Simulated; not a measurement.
# TiSe2 monolayer (1T) under uniaxial strain along a, the zigzag direction, with the width clamped

Aim: how do the optical modes of TiSe2 monolayer (1T) shift and split under this strain?

Main program and level: unnamed code; DFT PBEsol, scalar-relativistic, plane waves, PAW; PAW set soft_1.

Most raw output is cut from this account.

## (1) The structure

The cell holds 3 atoms: 1 Ti and 2 Se. Its edges and angles: a = 3.500 Å, b = 3.500 Å, c = 29.927 Å, α = 90.0°, β = 90.0°, γ = 120.0°. Vacuum lies along c. The height across the vacuum is the one that the program set for its solve, not the one typed.

As a file:

```cif
data_structure
_symmetry_space_group_name_H-M 'P 1'
_symmetry_Int_Tables_number 1
_cell_length_a 3.5000
_cell_length_b 3.5000
_cell_length_c 29.9272
_cell_angle_alpha 90.000
_cell_angle_beta 90.000
_cell_angle_gamma 120.000
_cell_volume 317.49
loop_
_atom_site_label
_atom_site_type_symbol
_atom_site_fract_x
_atom_site_fract_y
_atom_site_fract_z
_atom_site_occupancy
Ti1 Ti 0.00000 0.00000 0.33414 1
Se2 Se 0.33333 0.66667 0.38533 1
Se3 Se 0.66667 0.33333 0.28296 1
```

## (2) Bringing the structure to rest

The cell and atoms are relaxed, since residual forces and stress would shift the frequencies. The program lengthens the typed cell of 20.0 Å along the normal to 29.9 Å, as its cut-off of the electrostatics needs, and moves no atom.

input.yaml

```yaml
crystal:
  lattice:
    - [3.5, 0.0, 0.0]
    - [-1.75, 3.03109, 0.0]
    - [0.0, 0.0, 20.0]
  atoms:
    - { symbol: Ti, position: [0.0, 0.0, 0.5] }
    - { symbol: Se, position: [0.333333, 0.666667, 0.57659] }
    - { symbol: Se, position: [0.666667, 0.333333, 0.42341] }
  periodic: [true, true, false]
kpoints:
  mp_grid: { grid: [15, 15, 1] }
hamiltonian:
  xc: pbesol
  pseudopotentials: { kind: paw, paw: { folder: soft_1 }, xc_functional: pbe }
scf:
  occupations: { method: gaussian, width: 0.1 }
output:
  forces: true
  stress: true
  eigenvalues: true
relax:
  adjacent_minimum: "off"
  f_tol: 0.005
  max_steps: 80
  cell: { stress_2d_tol: 0.02 }
```

Run with:

```
dft run input.yaml --threads 4 --pin off --max-ram 16384MiB --backend cpu --events-out ev --progress --plain --runs-dir out
```

Run time: 36 s. Hardware: 4 threads of Arm Neoverse N1, shared host; peak memory 0.75 GiB; 2.3 min of CPU time.

Step by step:

```tsv
step	energy less that of the first step (eV)	largest force component (eV/Å)	volume (Å³)
1	0.0000	0.0521	317.49
2	-0.0047	0.0823	311.99
3	-0.0054	0.0115	311.47
4	-0.0054	0.0001	311.27
5*	-0.0053	0.0002	311.27
```

Relaxation steps marked * repeat the geometry before them on a plane-wave basis chosen anew for their cell, so energy and pressure can jump there.

The run keeps the 12 symmetry operations that it works with, so distortions that break them were not tested.

```tsv
cell as run	before	after	change
a (Å)	3.500	3.466	-1.0 %
b (Å)	3.500	3.466	-1.0 %
```

The atoms that moved most (Å, along periodic axes as changes of fractional coordinates times the final cell, across vacuum about the mean position):

```tsv
atom	dx	dy	dz	length
Se3	0.000	0.000	-0.020	0.020
Se2	0.000	0.000	0.020	0.020
```

Final coordinates:

```xyz
3
Lattice="3.4656 0.0000 0.0000 -1.7328 3.0013 0.0000 0.0000 0.0000 29.9272" Properties=species:S:1:pos:R:3
Ti    0.0000    0.0000   10.0000
Se    0.0000    2.0008   11.5517
Se    1.7328    1.0004    8.4483
```

This step gave:

| Property | Result |
| --- | --- |
| gap on the k-mesh | 0 eV |
| area per atom | 3.467 Å² |

The relaxation ends with a largest force component of 2.0e-4 eV/Å.

## (3) Tight relaxation

Phonons need small forces and stress, so the relaxation is finished with tight tolerances on 15×15×1 k points.

input.yaml

```yaml
crystal:
  lattice:
    - [3.4655536245, 0.0, 0.0]
    - [-1.7327768122, 3.001257477, 0.0]
    - [0.0, 0.0, 29.9272]
  atoms:
    - { symbol: Ti, position: [0.0, 0.0, 0.3341441899] }
    - { symbol: Se, position: [0.3333333333, 0.6666666667, 0.3859930893] }
    - { symbol: Se, position: [0.6666666667, 0.3333333333, 0.2822952905] }
  periodic: [true, true, false]
kpoints:
  mp_grid: { grid: [15, 15, 1] }
hamiltonian:
  xc: pbesol
  pseudopotentials: { kind: paw, paw: { folder: soft_1 }, xc_functional: pbe }
scf:
  occupations: { method: methfessel_paxton, width: 0.2 }
output:
  forces: true
  stress: true
  eigenvalues: true
  write_density: true
  write_potential: true
  elf: true
  volumetric_format: npy
relax:
  adjacent_minimum: "off"
  f_tol: 0.001
  max_steps: 60
  cell: { stress_2d_tol: 0.002 }
```

Wall time 37 s (4 threads); peak memory 0.75 GiB.

Little changed from the start: no atom moved by 0.005 Å and no cell edge by 0.1 %.

Numbers from this step:

| Property | Result |
| --- | --- |
| area per atom | 3.468 Å² |

ELF in the ac plane at fractional y = 0.333, with atoms of Se within 0.2 Å of it. It is the smooth field of the valence electrons, not physical close to the nuclei.

Ten even steps from '0' (0.00) to '9' (0.79), each cell a mean:
```
00000000000000
00000000000000
00000000000000
00000000000000
00000000000000
00000000000000
00000000000000
00000000000000
00000000000000
00000000000000
00000000000000
00000000000000
00000000000000
35554210000002
89999752000136
34443332222223
42114678767887
73126999766899
20001357888764
00000000000000
00000000000000
00000000000000
00000000000000
00000000000000
```
Columns run along a (3.5 Å), rows up along c (29.9 Å). Atoms in or near the plane, at fractional coordinates: Se at (0.67, 0.28).

Electrostatic potential energy in the ac plane at fractional y = 0.333, with atoms of Se within 0.2 Å of it. With pseudopotentials it is smooth inside the atoms' cores, unlike the true potential.

Ten even steps from '_' (-11 eV) to '@' (0 eV), each cell a mean:
```
@@@@@@@@@@@@@@@@@@@@@@@@@@@@
@@@@@@@@@@@@@@@@@@@@@@@@@@@@
@@@@@@@@@@@@@@@@@@@@@@@@@@@@
@@@@@@@@@@@@@@@@@@@@@@@@@@@@
@@@@@@@@@@@@@@@@@@@@@@@@@@@@
@@@@@@@@@@@@@@@@@@@@@@@@@@@@
@@@@@@@@@@@@@@@@@@@@@@@@@@@@
@@@@@@@@@@@@@@@@@@@@@@@@@@@@
@@@@@@@@@@@@@@@@@@@@@@@@@@@@
@@@@@@@@@@@@@@@@@@@@@@@@@@@@
@@@@@@@@@@@@@@@@@@@@@@@@@@@@
@@@@@@@@@@@@@@@@@@@@@@@@@@@@
@@@@@@@@@@@@@@@@@@@@@@@@@@@@
@@@@@@@@@@@@@@@@@@@@@@@@@@@@
==::....--++##%%%%@@@@%%##**
::______..--++####%%####**==
----------::......::::....::
**##%%%%**--____::==--____..
@@@@@@@@@@@@@@%%%%%%%%%%@@@@
@@@@@@@@@@@@@@@@@@@@@@@@@@@@
@@@@@@@@@@@@@@@@@@@@@@@@@@@@
@@@@@@@@@@@@@@@@@@@@@@@@@@@@
@@@@@@@@@@@@@@@@@@@@@@@@@@@@
@@@@@@@@@@@@@@@@@@@@@@@@@@@@
```
Columns run along a (3.5 Å; values clipped at the 3rd and 97th percentile), rows up along c (29.9 Å). Atoms in or near the plane, at fractional coordinates: Se at (0.67, 0.28).

Valence density in the ac plane at fractional y = 0.333, with atoms of Se within 0.2 Å of it. It is the smooth field of the valence electrons, not physical close to the nuclei.

Ten steps, logarithmic in the rise over the least value, from '0' (0 e/Å³) to '9' (20 e/Å³), each cell a mean:
```
00000000000000
00000000000000
00000000000000
00000000000000
00000000000000
00000000000000
00000000000000
00000000000000
00000000000000
00000000000000
00000000000000
00000000000000
00000000000000
00000000000000
22222110000011
12221111000011
11111223576432
11001235899632
00000000000000
00000000000000
00000000000000
00000000000000
00000000000000
00000000000000
```
Columns run along a (3.5 Å), rows up along c (29.9 Å). Atoms in or near the plane, at fractional coordinates: Se at (0.67, 0.28).

The largest force component left is 0.0094 meV/Å, within the tolerances set.

## (4) Modes at rest

Phonons follow from the second derivative of the energy, found here by linear response.

The modes at rest are the reference of the series.

input.yaml, the sections that differ from step 3:

```yaml
crystal:
  lattice:
    - [3.466020114, 0.0, 0.0]
    - [-1.733010057, 3.0016614687, 0.0]
    - [0.0, 0.0, 29.9272]
  atoms:
    - { symbol: Ti, position: [0.0, 0.0, 0.3341441899] }
    - { symbol: Se, position: [0.3333333333, 0.6666666667, 0.3859768077] }
    - { symbol: Se, position: [0.6666666667, 0.3333333333, 0.2823115721] }
  periodic: [true, true, false]
output:
  eigenvalues: true
phonons:
  method: dfpt
# kpoints, hamiltonian, scf: as in step 3
# relax: removed
```

It took 3.6 min on 4 threads; peak memory 2 GiB; 14 min of CPU time.

This step gave:

| Item | Value |
| --- | --- |
| sum-rule residual before enforcement | 1.83e-5 eV/Å² |
| point group | -3m |
| highest optical mode at the zone centre (no LO-TO term) | 308.4 cm⁻¹ |
| lowest optical zone-centre mode | 136.9 cm⁻¹ |

Patterns of degenerate modes are one choice out of their space. Modes at Γ, with each element's share of the kinetic energy:

```tsv
mode	frequency (cm⁻¹)	symmetry	Ti %	Se %
1	0.0	acoustic	23	77
2	0.0	acoustic	23	77
3	0.0	acoustic	23	77
4	136.9	Eg	0	100
5	136.9	Eg	0	100
6	141.6	Eu	77	23
7	141.6	Eu	77	23
8	194.6	A1g	0	100
9	308.4	A2u	77	23
```

Displacements in mode 5 (136.9 cm⁻¹), the largest set to 1:
```
Ti1  0.00  0.00  0.00
Se2 -1.00  0.88  0.00
Se3  1.00 -0.88  0.00
```

Displacements in mode 7 (141.6 cm⁻¹), the largest set to 1:
```
Ti1 -0.11  1.00  0.00
Se2  0.03 -0.30  0.00
Se3  0.03 -0.30  0.00
```

Before it was imposed, the acoustic sum rule was missed by 1.8e-5 eV/Å². Small misses are needed for a sound result but don't prove that mesh and cutoff are converged. The lowest optical mode is real, 137 cm⁻¹.

## (5) Relaxation of a member: uniaxial strain of +5 % along a, the zigzag direction, with the width clamped

The cell takes a uniaxial strain of +5 % along a, the zigzag direction, with the width clamped. The cell is held, and the atoms relax in it.

input.yaml, the sections that differ from step 4:

```yaml
crystal:
  lattice:
    - [3.6393211195, 0.0, 0.0]
    - [-1.8196605598, 3.0016614687, 0.0]
    - [0.0, 0.0, 29.9272]
  atoms:
    - { symbol: Ti, position: [0.0, 0.0, 0.3341441899] }
    - { symbol: Se, position: [0.3362365638, 0.6724731277, 0.3849621995] }
    - { symbol: Se, position: [0.6637634362, 0.3275268723, 0.2833261803] }
  periodic: [true, true, false]
output:
  forces: true
  stress: true
  eigenvalues: true
relax:
  adjacent_minimum: "off"
  f_tol: 0.001
  max_steps: 60
# kpoints, hamiltonian, scf: as in step 4
# phonons: removed
```

The job ended after 73 s (4 threads; peak memory 0.91 GiB; 4.8 min of CPU time).

Relaxation path:

```tsv
step	energy less that of the first step (eV)	largest force component (eV/Å)
1	0.0000	0.0738
2	-0.0003	0.0582
3	-0.0006	0.0029
4	-0.0006	0.0029
5	-0.0006	0.0008
```

The run keeps the 4 symmetry operations that it works with, so distortions that break them were not tested.

The relaxed structure:

```xyz
3
Lattice="3.6393 0.0000 0.0000 -1.8197 3.0017 0.0000 0.0000 0.0000 29.9272" Properties=species:S:1:pos:R:3
Ti    0.0000    0.0000   10.0000
Se    0.0000    2.0226   11.5135
Se    1.8197    0.9791    8.4865
```

This step gave:

| Quantity | Value |
| --- | --- |
| area per atom | 3.641 Å² |

The largest force component left is 0.76 meV/Å.

## (6) Modes of this member: uniaxial strain of +5 % along a, the zigzag direction, with the width clamped

The zone-centre modes follow for uniaxial strain of +5 % along a, the zigzag direction, with the width clamped.

input.yaml, the sections that differ from step 5:

```yaml
crystal:
  lattice:
    - [3.6393211195, 0.0, 0.0]
    - [-1.8196605598, 3.0016614687, 0.0]
    - [0.0, 0.0, 29.9272]
  atoms:
    - { symbol: Ti, position: [0.0, 0.0, 0.3341441899] }
    - { symbol: Se, position: [0.3369076671, 0.6738153342, 0.3847166361] }
    - { symbol: Se, position: [0.6630923329, 0.3261846658, 0.2835717437] }
  periodic: [true, true, false]
output:
  eigenvalues: true
phonons:
  method: dfpt
# kpoints, hamiltonian, scf: as in step 5
# relax: removed
```

The job ended after 5.4 min (4 threads; peak memory 2.2 GiB; 21 min of CPU time).

Numbers from this step:

| Quantity | Value |
| --- | --- |
| sum-rule residual before enforcement | 5.57e-5 eV/Å² |
| point group | 2/m |
| highest optical mode at the zone centre (no LO-TO term) | 290.8 cm⁻¹ |
| lowest optical zone-centre mode | 122.9 cm⁻¹ |

Patterns of degenerate modes are one choice out of their space. The modes at Γ (shares of kinetic energy by element, %):

```tsv
mode	frequency (cm⁻¹)	symmetry	Ti %	Se %
1	0.0	acoustic	23	77
2	0.0	acoustic	23	77
3	0.0	acoustic	23	77
4	122.9	Bu	77	23
5	134.9	Bg	0	100
6	137.6	Au	77	23
7	138.1	Ag	0	100
8	188.8	Ag	0	100
9	290.8	Bu	77	23
```

The lowest optical mode is real, 123 cm⁻¹, and the highest lies at 290.8 cm⁻¹.

For the highest optical mode at the zone centre (no LO-TO term), step 4 gave 308 cm⁻¹; this run, with strain 5 %, gives 291 cm⁻¹ (-6 %).

## (7) Relaxation of a member: uniaxial strain of -3 % along a, the zigzag direction, with the width clamped

The cell takes a uniaxial strain of -3 % along a, the zigzag direction, with the width clamped. The cell is held, and the atoms relax in it.

input.yaml, the sections that differ from step 6:

```yaml
crystal:
  lattice:
    - [3.3620395106, 0.0, 0.0]
    - [-1.6810197553, 3.0016614687, 0.0]
    - [0.0, 0.0, 29.9272]
  atoms:
    - { symbol: Ti, position: [0.0, 0.0, 0.3341441899] }
    - { symbol: Se, position: [0.3317313469, 0.6634626938, 0.3864948263] }
    - { symbol: Se, position: [0.6682686531, 0.3365373062, 0.2817935535] }
  periodic: [true, true, false]
output:
  forces: true
  stress: true
  eigenvalues: true
relax:
  adjacent_minimum: "off"
  f_tol: 0.001
  max_steps: 60
# kpoints, hamiltonian, scf: as in step 6
# phonons: removed
```

It took 57 s on 4 threads; peak memory 0.86 GiB; 3.7 min of CPU time.

Relaxation path:

```tsv
step	energy less that of the first step (eV)	largest force component (eV/Å)
1	0.0000	0.0931
2	-0.0007	0.0486
3	-0.0009	0.0042
4	-0.0009	0.0009
```

Forces are held to the 4 operations that the run works with; a distortion that breaks them can't arise in this run.

The relaxed structure:

```xyz
3
Lattice="3.3620 0.0000 0.0000 -1.6810 3.0017 0.0000 0.0000 0.0000 29.9272" Properties=species:S:1:pos:R:3
Ti    0.0000    0.0000   10.0000
Se    0.0000    1.9865   11.5748
Se    1.6810    1.0152    8.4252
```

This step gave:

| Item | Value |
| --- | --- |
| area per atom | 3.364 Å² |

The largest force component left is 0.91 meV/Å.

## (8) Modes of this member: uniaxial strain of -3 % along a, the zigzag direction, with the width clamped

The zone-centre modes follow for uniaxial strain of -3 % along a, the zigzag direction, with the width clamped.

input.yaml, the sections that differ from step 7:

```yaml
crystal:
  lattice:
    - [3.3620395106, 0.0, 0.0]
    - [-1.6810197553, 3.0016614687, 0.0]
    - [0.0, 0.0, 29.9272]
  atoms:
    - { symbol: Ti, position: [0.0, 0.0, 0.3341441899] }
    - { symbol: Se, position: [0.3308994321, 0.6617988643, 0.3867645126] }
    - { symbol: Se, position: [0.6691005679, 0.3382011357, 0.2815238672] }
  periodic: [true, true, false]
output:
  eigenvalues: true
phonons:
  method: dfpt
# kpoints, hamiltonian, scf: as in step 7
# relax: removed
```

Run time: 4.8 min. Hardware: 4 threads; peak memory 2 GiB.

Numbers from this step:

| Item | Value |
| --- | --- |
| sum-rule residual before enforcement | 5.34e-5 eV/Å² |
| highest optical mode at the zone centre (no LO-TO term) | 318.0 cm⁻¹ |
| lowest optical zone-centre mode | 136.4 cm⁻¹ |

Patterns of degenerate modes are one choice out of their space. The modes at Γ (shares of kinetic energy by element, %):

```tsv
mode	frequency (cm⁻¹)	symmetry	Ti %	Se %
1	0.0	acoustic	23	77
2	0.0	acoustic	23	77
3	0.0	acoustic	23	77
4	136.4	not assigned	0	100
5	136.4	not assigned	0	100
6	158.9	Au	77	23
7	167.8	Bu	77	23
8	197.1	Ag	0	100
9	318.0	Bu	77	23
```

The lowest optical mode is real, 136 cm⁻¹, and the highest lies at 318.0 cm⁻¹.

For the highest optical mode at the zone centre (no LO-TO term), step 4 gave 308 cm⁻¹; this run, with strain -3 %, gives 318 cm⁻¹ (+3 %).

## (9) The series together

The members are set side by side, also those not shown above.

Energies are extrapolated to zero smearing, and E0 is that at rest; the cell is clamped and the atoms are relaxed; all runs use 15×15×1 k points and Methfessel-Paxton smearing of 0.2 eV. State of the crystal along the series:

```tsv
strain (%)	E - E0 (meV/atom)
-3	6.518
-2	2.884
-1	0.7049
0	0
1	0.7092
2	2.73
3	5.995
4	10.47
5	16.16
```

Optical modes are counted from below at rest and tracked from member to member by their patterns, and modes that stay within 0.3 cm⁻¹ of each other stand once; labels, where given, are those at rest, then, where named, those of the strained cell; the cell is clamped and the atoms are relaxed; all runs use 15×15×1 k points and Methfessel-Paxton smearing of 0.2 eV. Optical modes along the series:

```tsv
strain (%)	optical mode 1 Eg to Bg single part (cm⁻¹)	optical mode 2 Eg to Ag single part (cm⁻¹)	optical mode 3 Eu to Bu single part (cm⁻¹)	optical mode 4 Eu to Au single part (cm⁻¹)	optical mode 5 A1g to Ag (cm⁻¹)	optical mode 6 A2u to Bu (cm⁻¹)
-3	136.4	136.4	167.8	158.9	197.1	318
-2	136.7	136.5	158.3	154.3	196.3	315
-1	136.8	136.7	149.3	148.2	195.6	311.7
0	136.9	136.9	141.6	141.6	194.6	308.4
1	136.8	137.2	135.1	136.1	193.2	304.9
2	136.6	137.4	129.7	133.6	192	301.3
3	136.2	137.7	126	134.1	190.9	297.8
4	135.6	137.9	124.1	136.2	189.9	294.3
5	134.9	138.1	122.9	137.6	188.8	290.8
```

Value and slope at zero strain of a cubic (a lower polynomial where under five rows exist) through the rows within 2 % of rest. Slopes at rest:

```tsv
mode	frequency (cm⁻¹)	shift per percent of strain (cm⁻¹)
optical mode 1 Eg to Bg single part	136.9	0.01
optical mode 2 Eg to Ag single part	136.9	0.24
optical mode 3 Eu to Bu single part	141.6	-7.08
optical mode 4 Eu to Au single part	141.6	-6.34
optical mode 5 A1g to Ag	194.5	-1.2
optical mode 6 A2u to Bu	308.3	-3.44
```

## (10) Summary of results

```
members                                                          : 9
highest optical mode at the zone centre (no LO-TO term), at rest : 308.4 cm⁻¹
optical mode 3 Eu to Bu single part, shift per percent           : -7.08 cm⁻¹
optical mode 4 Eu to Au single part, shift per percent           : -6.34 cm⁻¹
optical mode 5 A1g to Ag, shift per percent                      : -1.20 cm⁻¹
optical mode 6 A2u to Bu, shift per percent                      : -3.44 cm⁻¹
```

**Reading.** The strain lowers the symmetry: the level at 141.6 cm⁻¹ splits, into 122.9 and 137.6 cm⁻¹ at +5 %. Within 2 % of rest optical mode 1 Eg to Bg single part, optical mode 4 Eu to Au single part and optical mode 5 A1g to Ag bend away from a straight line, so a single slope holds only near rest. The fastest shift in the table of slopes is -7.1 cm⁻¹ for each percent (optical mode 3 Eu to Bu single part). The width is clamped, so the contraction across the strain that a free sheet shows is left out. These are harmonic frequencies at zero temperature: anharmonic shifts, linewidths and thermal expansion are left out. With no gap, or one that is small against the smearing, the frequencies hang on the k mesh and the smearing, most of all near Kohn anomalies. A semilocal functional can close a gap that the real compound would have, so the metallic treatment may be an artefact of the level. The starting cell was built on a prototype and not taken from a measurement. The PAW files were made for PBE; the program adapts parts of them to the functional of the run, but their partial waves stay those of PBE, an approximation that was not tested in this session. Only the zone centre was solved, so an instability at another wavevector cannot show here.

[Logs are printed without paths, hosts, clocks, repeated set-up lines and the standing remarks that a program may print on its own settings, such as how far it seeks lower states.]

[Hosts, paths, dates, database ids (printed as entryN), source tags and the programs' standing remarks are cut or masked in the printed files.]
